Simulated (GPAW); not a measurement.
# Screening of a field by 1T-PtSSe monolayer

Wanted: the out-of-plane polarisability of 1T-PtSSe monolayer.

Method: GPAW, PAW setups; layer in a repeated cell with vacuum, relaxation of atoms and in-plane cell, in the first sound run; inputs show where later runs differ, in GPAW 26.7.0.

Most raw output is cut from this account.

## (1) Starting point

The cell holds 3 atoms: 1 Se, 1 Pt and 1 S. Its edges and angles: a = 3.660 Å, b = 3.660 Å, c = 18.122 Å, α = 90.0°, β = 90.0°, γ = 120.0°. Vacuum lies along c.

Structure file:

```cif
data_structure
_symmetry_space_group_name_H-M 'P 1'
_symmetry_Int_Tables_number 1
_cell_length_a 3.6600
_cell_length_b 3.6600
_cell_length_c 18.1224
_cell_angle_alpha 90.000
_cell_angle_beta 90.000
_cell_angle_gamma 120.000
_cell_volume 210.24
loop_
_atom_site_label
_atom_site_type_symbol
_atom_site_fract_x
_atom_site_fract_y
_atom_site_fract_z
_atom_site_occupancy
Se1 Se 0.66667 0.33333 0.44144 1
Pt2 Pt 0.00000 0.00000 0.50920 1
S3 S 0.33333 0.66667 0.55856 1
```

## (2) Relaxing the atoms

Forces are removed first; all later runs use this geometry.

The input, run.py:

```python
import json
import numpy as np
from ase import Atoms
from ase.filters import FrechetCellFilter
from ase.optimize import BFGS
from gpaw import GPAW, PW

slab = Atoms(
    ['Se', 'Pt', 'S'],
    positions=[
        [1.83000, 1.05655, 8.00000],
        [0.00000, 0.00000, 9.22798],
        [-0.00000, 2.11310, 10.12241]],
    cell=[[3.66, 0.0, 0.0], [-1.83, 3.16965, 0.0], [0.0, 0.0, 18.1224]],
    pbc=[True, True, True])

slab.calc = GPAW(mode=PW(600), xc='PBE', kpts={'size': (9, 9, 1), 'gamma': True},
                 occupations={'name': 'fermi-dirac', 'width': 0.05}, nbands='160%',
                 convergence={'density': 1e-05}, maxiter=200,
                 symmetry={'tolerance': 1e-3}, txt='slab.txt')
result = {}
# The in-plane cell is free; stress needs a cell that repeats along all three vectors
path = []
opt = BFGS(FrechetCellFilter(slab, mask=[1, 1, 0, 0, 0, 1]), maxstep=0.2)
opt.attach(lambda: path.append((slab.get_potential_energy(), slab.positions.tolist(), slab.get_forces().tolist())))
result['relaxed'] = bool(opt.run(fmax=0.02, steps=45))
result['path'] = path
result['cell'] = slab.cell.tolist()
print('in-plane lattice', slab.cell.cellpar().round(4)[[0, 1, 5]])
energy = slab.get_potential_energy()
fermi = slab.calc.get_fermi_level()
v = slab.calc.get_electrostatic_potential().mean((0, 1)) - fermi
n = slab.calc.get_pseudo_density().mean((0, 1))
L = slab.cell[2, 2]
z = np.arange(len(v)) * L / len(v)
low, high = slab.positions[:, 2].min(), slab.positions[:, 2].max()
below, above = np.interp([low - 5.8, high + 5.8], z, v)
slopes = [np.interp(x, z, np.gradient(v, z)) for x in (low - 5.8, high + 5.8)]
eps = np.array([[slab.calc.get_eigenvalues(k, s) for k in range(len(slab.calc.get_ibz_k_points()))]
                for s in range(slab.calc.get_number_of_spins())]) - fermi
top, bottom = eps[eps < 0].max(), eps[eps > 0].min()
dipole = slab.get_dipole_moment()[2]
print(f'energy {energy:.4f} eV, Fermi level {fermi:.4f} eV, dipole {dipole:.5f} e A')
print(f'potential 5.8 A off the faces, from the Fermi level: lower {below:.4f} eV, upper {above:.4f} eV')
print(f'slope of the potential there: lower {slopes[0]:.5f}, upper {slopes[1]:.5f} eV/A')
print(f'nearest levels on the mesh: {top:.4f} and {bottom:.4f} eV')
print('magnetic moment', round(slab.get_magnetic_moment(), 3))
result.update(energy=energy, fermi=fermi, dipole=dipole, below=below, above=above, slopes=slopes, edges=[top, bottom],
              z=z.tolist(), v=v.tolist(), n=n.tolist(), positions=slab.positions.tolist(),
              forces=slab.get_forces(apply_constraint=False).tolist(), moments=slab.get_magnetic_moments().tolist())
json.dump(result, open('result.json', 'w'))
```

Started as:

```bash
$ OMP_NUM_THREADS=1 OPENBLAS_NUM_THREADS=1 python run.py
```

The job ended after 6.8 min (1 thread of Arm Neoverse V2, shared host; peak memory 0.45 GiB).

This step gave:

```
dipole along the normal                    : -0.06305 e·Å
levels nearest the Fermi level on the mesh : -0.7598, 0.7286 eV from the Fermi level
```

Table of electrostatic potential energy of an electron (without an applied field's), less the Fermi level, planar mean by z:

```
z (Å)  electrostatic potential energy of an electron (without an applied field's), less the Fermi level, planar mean (eV)
  0.0                                                                                                                5.23
  0.5                                                                                                                5.20
  1.0                                                                                                                5.18
  1.5                                                                                                                5.15
  2.0                                                                                                                5.12
  2.5                                                                                                                5.09
  3.0                                                                                                                5.07
  3.5                                                                                                                5.04
  4.0                                                                                                                5.01
  4.5                                                                                                                4.98
  5.0                                                                                                                4.95
  5.5                                                                                                                4.88
  6.0                                                                                                                4.69
  6.5                                                                                                                3.96
  7.0                                                                                                               0.931
  7.5                                                                                                               -9.67
  8.0                                                                                                               -14.8
  8.5                                                                                                               -7.84
  9.0                                                                                                               -14.3
  9.5                                                                                                               -11.7
 10.0                                                                                                               -9.53
 10.5                                                                                                               -12.1
 11.0                                                                                                               0.132
 11.5                                                                                                                4.38
 12.0                                                                                                                5.30
 12.5                                                                                                                5.48
 13.0                                                                                                                5.49
 13.5                                                                                                                5.48
 14.0                                                                                                                5.45
 14.5                                                                                                                5.43
 15.0                                                                                                                5.40
 15.5                                                                                                                5.37
 16.0                                                                                                                5.35
 16.5                                                                                                                5.32
 17.0                                                                                                                5.29
 17.5                                                                                                                5.26
 18.0                                                                                                                5.24
```

Table of pseudo valence density, planar mean by z:

| z (Å) | pseudo valence density, planar mean (e/Å³) |
| --- | --- |
| 0.00 | 0 |
| 0.52 | 0 |
| 1.04 | 0 |
| 1.38 | 0 |
| 1.90 | 0 |
| 2.42 | 0 |
| 2.93 | 0 |
| 3.45 | 7.6e-6 |
| 3.80 | 1.9e-5 |
| 4.31 | 8.0e-5 |
| 4.83 | 3.4e-4 |
| 5.35 | 0.00149 |
| 5.87 | 0.00670 |
| 6.39 | 0.0311 |
| 6.73 | 0.0835 |
| 7.25 | 0.273 |
| 7.77 | 0.199 |
| 8.28 | 0.492 |
| 8.80 | 0.916 |
| 9.15 | 1.46 |
| 9.67 | 0.710 |
| 10.18 | 0.428 |
| 10.70 | 0.327 |
| 11.22 | 0.139 |
| 11.56 | 0.0518 |
| 12.08 | 0.0104 |
| 12.60 | 0.00212 |
| 13.12 | 4.5e-4 |
| 13.63 | 1.0e-4 |
| 14.15 | 2.3e-5 |
| 14.50 | 8.7e-6 |
| 15.02 | 2.3e-6 |
| 15.53 | 0 |
| 16.05 | 0 |
| 16.57 | 0 |
| 16.91 | 0 |
| 17.43 | 0 |
| 17.95 | 0 |

The relaxation lowered the energy of the cell by 0.656 eV (energies extrapolated to zero smearing; the optimiser's log prints free energies). The largest force left on a free atom is 0.010 eV/Å.

## (3) The slab's potential

With the geometry fixed, the planar mean of the potential gives the vacuum level on each side.

This step: GPAW, PAW setups; slab in vacuum (GPAW 26.7.0).

The cell differs from the one that the last finished run ended in (c 18.122 → 18.545 Å).

run.py, as its differences from that of step 2:

```diff
@@ -3,4 +3,2 @@
 from ase import Atoms
-from ase.filters import FrechetCellFilter
-from ase.optimize import BFGS
 from gpaw import GPAW, PW
@@ -10,21 +8,14 @@
     positions=[
-        [1.83000, 1.05655, 8.00000],
-        [0.00000, 0.00000, 9.22798],
-        [-0.00000, 2.11310, 10.12241]],
-    cell=[[3.66, 0.0, 0.0], [-1.83, 3.16965, 0.0], [0.0, 0.0, 18.1224]],
-    pbc=[True, True, True])
+        [1.83001, 1.05656, 8.00000],
+        [-0.00000, 0.00000, 9.33855],
+        [-0.00000, 2.11311, 10.54500]],
+    cell=[[3.66002, 0.0, 0.0], [-1.83001, 3.16967, 0.0], [0.0, 0.0, 18.545]],
+    pbc=[True, True, False])
 
-slab.calc = GPAW(mode=PW(600), xc='PBE', kpts={'size': (9, 9, 1), 'gamma': True},
+slab.calc = GPAW(mode=PW(400), xc='PBE', kpts={'size': (9, 9, 1), 'gamma': True},
                  occupations={'name': 'fermi-dirac', 'width': 0.05}, nbands='160%',
                  convergence={'density': 1e-05}, maxiter=200,
+                 poissonsolver={'dipolelayer': 'xy'},
                  symmetry={'tolerance': 1e-3}, txt='slab.txt')
 result = {}
-# The in-plane cell is free; stress needs a cell that repeats along all three vectors
-path = []
-opt = BFGS(FrechetCellFilter(slab, mask=[1, 1, 0, 0, 0, 1]), maxstep=0.2)
-opt.attach(lambda: path.append((slab.get_potential_energy(), slab.positions.tolist(), slab.get_forces().tolist())))
-result['relaxed'] = bool(opt.run(fmax=0.02, steps=45))
-result['path'] = path
-result['cell'] = slab.cell.tolist()
-print('in-plane lattice', slab.cell.cellpar().round(4)[[0, 1, 5]])
 energy = slab.get_potential_energy()
```

The job ended after 24 s (1 thread; peak memory 0.2 GiB).

Numbers from this step:

```
dipole along the normal                    : -0.04685 e·Å
levels nearest the Fermi level on the mesh : -0.7572, 0.7273 eV from the Fermi level
upper work function                        : 5.598 eV
lower work function                        : 4.865 eV
upper ionisation energy                    : 6.355 eV
```

The electrostatic potential energy of an electron (without an applied field's), less the Fermi level, planar mean by z:

| z (Å) | electrostatic potential energy of an electron (without an applied field's), less the Fermi level, planar mean (eV) |
| --- | --- |
| 0.0 | 5.23 |
| 0.5 | 4.86 |
| 1.0 | 4.87 |
| 1.5 | 4.87 |
| 2.0 | 4.87 |
| 2.5 | 4.87 |
| 3.0 | 4.87 |
| 3.5 | 4.87 |
| 4.0 | 4.86 |
| 4.5 | 4.86 |
| 5.0 | 4.86 |
| 5.5 | 4.83 |
| 6.0 | 4.73 |
| 6.5 | 4.31 |
| 7.0 | 2.50 |
| 7.5 | -4.69 |
| 8.0 | -16.5 |
| 8.5 | -8.63 |
| 9.0 | -11.6 |
| 9.5 | -14.3 |
| 10.0 | -8.37 |
| 10.5 | -14.1 |
| 11.0 | -3.37 |
| 11.5 | 3.52 |
| 12.0 | 5.15 |
| 12.5 | 5.50 |
| 13.0 | 5.58 |
| 13.5 | 5.59 |
| 14.0 | 5.60 |
| 14.5 | 5.60 |
| 15.0 | 5.60 |
| 15.5 | 5.60 |
| 16.0 | 5.60 |
| 16.5 | 5.60 |
| 17.0 | 5.60 |
| 17.5 | 5.60 |
| 18.0 | 5.60 |

The pseudo valence density, planar mean by z:

```csv
z (Å),"pseudo valence density, planar mean (e/Å³)"
0.00,0
0.62,0
1.24,0
1.85,0
2.47,1.6e-6
3.09,0
3.71,1.1e-5
4.33,5.3e-5
5.15,5.2e-4
5.77,0.00303
6.39,0.0186
7.01,0.109
7.62,0.319
8.24,0.372
8.86,0.716
9.48,1.36
10.10,0.540
10.71,0.328
11.33,0.162
11.95,0.0270
12.57,0.00393
13.19,6.1e-4
14.01,5.5e-5
14.63,8.3e-6
15.25,2.4e-6
15.87,0
16.48,0
17.10,0
17.72,0
18.34,0
```

The layer is gapped, so the Fermi level lies somewhere inside the gap, set by smearing and numerics, and these work functions are no property of the material; the band edges below the vacuum level are. The potential is flat to 8.2e-5 eV/Å where it is read, so the vacuum is wide enough.

## (4) In a field

A uniform field along the normal polarises the slab; the atoms stay fixed, so this is the electronic response alone.

run.py, as its differences from that of step 3:

```diff
@@ -4,2 +4,3 @@
 from gpaw import GPAW, PW
+from gpaw.external import ConstantElectricField
 
@@ -18,2 +19,3 @@
                  poissonsolver={'dipolelayer': 'xy'},
+                 external=ConstantElectricField(-0.2, [0, 0, 1]),
                  symmetry={'tolerance': 1e-3}, txt='slab.txt')
```

Run time: 85 s. Hardware: 1 thread; peak memory 0.28 GiB.

This step gave:

```yaml
dipole_along_the_normal: -0.1067 e·Å
levels_nearest_the_fermi_level_on_the_mesh: -0.7688, 0.7345 eV from the Fermi level
potential_below_the_slab_the_applied_field_s_own_ramp_left_out: 4.391 eV from the Fermi level
potential_above_the_slab_the_applied_field_s_own_ramp_left_out: 6.056 eV from the Fermi level
```

Table of electrostatic potential energy of an electron (without an applied field's), less the Fermi level, planar mean by z:

| z (Å) | electrostatic potential energy of an electron (without an applied field's), less the Fermi level, planar mean (eV) |
| --- | --- |
| 0.0 | 5.22 |
| 0.5 | 4.39 |
| 1.0 | 4.39 |
| 1.5 | 4.39 |
| 2.0 | 4.39 |
| 2.5 | 4.39 |
| 3.0 | 4.39 |
| 3.5 | 4.39 |
| 4.0 | 4.39 |
| 4.5 | 4.39 |
| 5.0 | 4.38 |
| 5.5 | 4.36 |
| 6.0 | 4.27 |
| 6.5 | 3.87 |
| 7.0 | 2.10 |
| 7.5 | -5.02 |
| 8.0 | -16.8 |
| 8.5 | -8.78 |
| 9.0 | -11.7 |
| 9.5 | -14.3 |
| 10.0 | -8.22 |
| 10.5 | -13.8 |
| 11.0 | -3.05 |
| 11.5 | 3.91 |
| 12.0 | 5.58 |
| 12.5 | 5.95 |
| 13.0 | 6.03 |
| 13.5 | 6.05 |
| 14.0 | 6.05 |
| 14.5 | 6.06 |
| 15.0 | 6.06 |
| 15.5 | 6.06 |
| 16.0 | 6.06 |
| 16.5 | 6.06 |
| 17.0 | 6.06 |
| 17.5 | 6.06 |
| 18.0 | 6.06 |

The dipole is now -0.107 e Å, against -0.047 in the run without a field.

## (5) Field on

run.py, as its differences from that of step 4:

```diff
@@ -19,3 +19,3 @@
                  poissonsolver={'dipolelayer': 'xy'},
-                 external=ConstantElectricField(-0.2, [0, 0, 1]),
+                 external=ConstantElectricField(-0.1, [0, 0, 1]),
                  symmetry={'tolerance': 1e-3}, txt='slab.txt')
```

The job ended after 84 s (1 thread; peak memory 0.28 GiB).

Numbers from this step:

- dipole along the normal: -0.07688 e·Å
- levels nearest the Fermi level on the mesh: -0.7630, 0.7310 eV from the Fermi level
- potential below the slab, the applied field's own ramp left out: 4.627 eV from the Fermi level
- potential above the slab, the applied field's own ramp left out: 5.826 eV from the Fermi level

Electrostatic potential energy of an electron (without an applied field's), less the Fermi level, planar mean against z:

```
z (Å)  electrostatic potential energy of an electron (without an applied field's), less the Fermi level, planar mean (eV)
    0                                                                                                                5.23
    1                                                                                                                4.63
    2                                                                                                                4.63
    3                                                                                                                4.63
    4                                                                                                                4.63
    5                                                                                                                4.62
    6                                                                                                                4.50
    7                                                                                                                2.30
    8                                                                                                               -16.6
    9                                                                                                               -11.7
   10                                                                                                               -8.30
   11                                                                                                               -3.21
   12                                                                                                                5.37
   13                                                                                                                5.80
   14                                                                                                                5.82
   15                                                                                                                5.83
   16                                                                                                                5.83
   17                                                                                                                5.83
   18                                                                                                                5.83
```

The dipole is now -0.0769 e Å, against -0.047 in the run without a field.

## (6) In a field

run.py, as its differences from that of step 5:

```diff
@@ -19,3 +19,3 @@
                  poissonsolver={'dipolelayer': 'xy'},
-                 external=ConstantElectricField(-0.1, [0, 0, 1]),
+                 external=ConstantElectricField(-0.05, [0, 0, 1]),
                  symmetry={'tolerance': 1e-3}, txt='slab.txt')
```

Wall time 81 s (1 thread); peak memory 0.28 GiB.

## (7) In a field

run.py, as its differences from that of step 6:

```diff
@@ -19,3 +19,3 @@
                  poissonsolver={'dipolelayer': 'xy'},
-                 external=ConstantElectricField(-0.05, [0, 0, 1]),
+                 external=ConstantElectricField(0.05, [0, 0, 1]),
                  symmetry={'tolerance': 1e-3}, txt='slab.txt')
```

Wall time 84 s (1 thread); peak memory 0.28 GiB.

(Part 1 of 2 ends here.)

[Logs are printed without paths, hosts, clocks, repeated set-up lines and the standing remarks that a program may print on its own settings, such as how far it seeks lower states.]

[Hosts, paths, dates, database ids (printed as entryN), source tags and the programs' standing remarks are cut or masked in the printed files.]
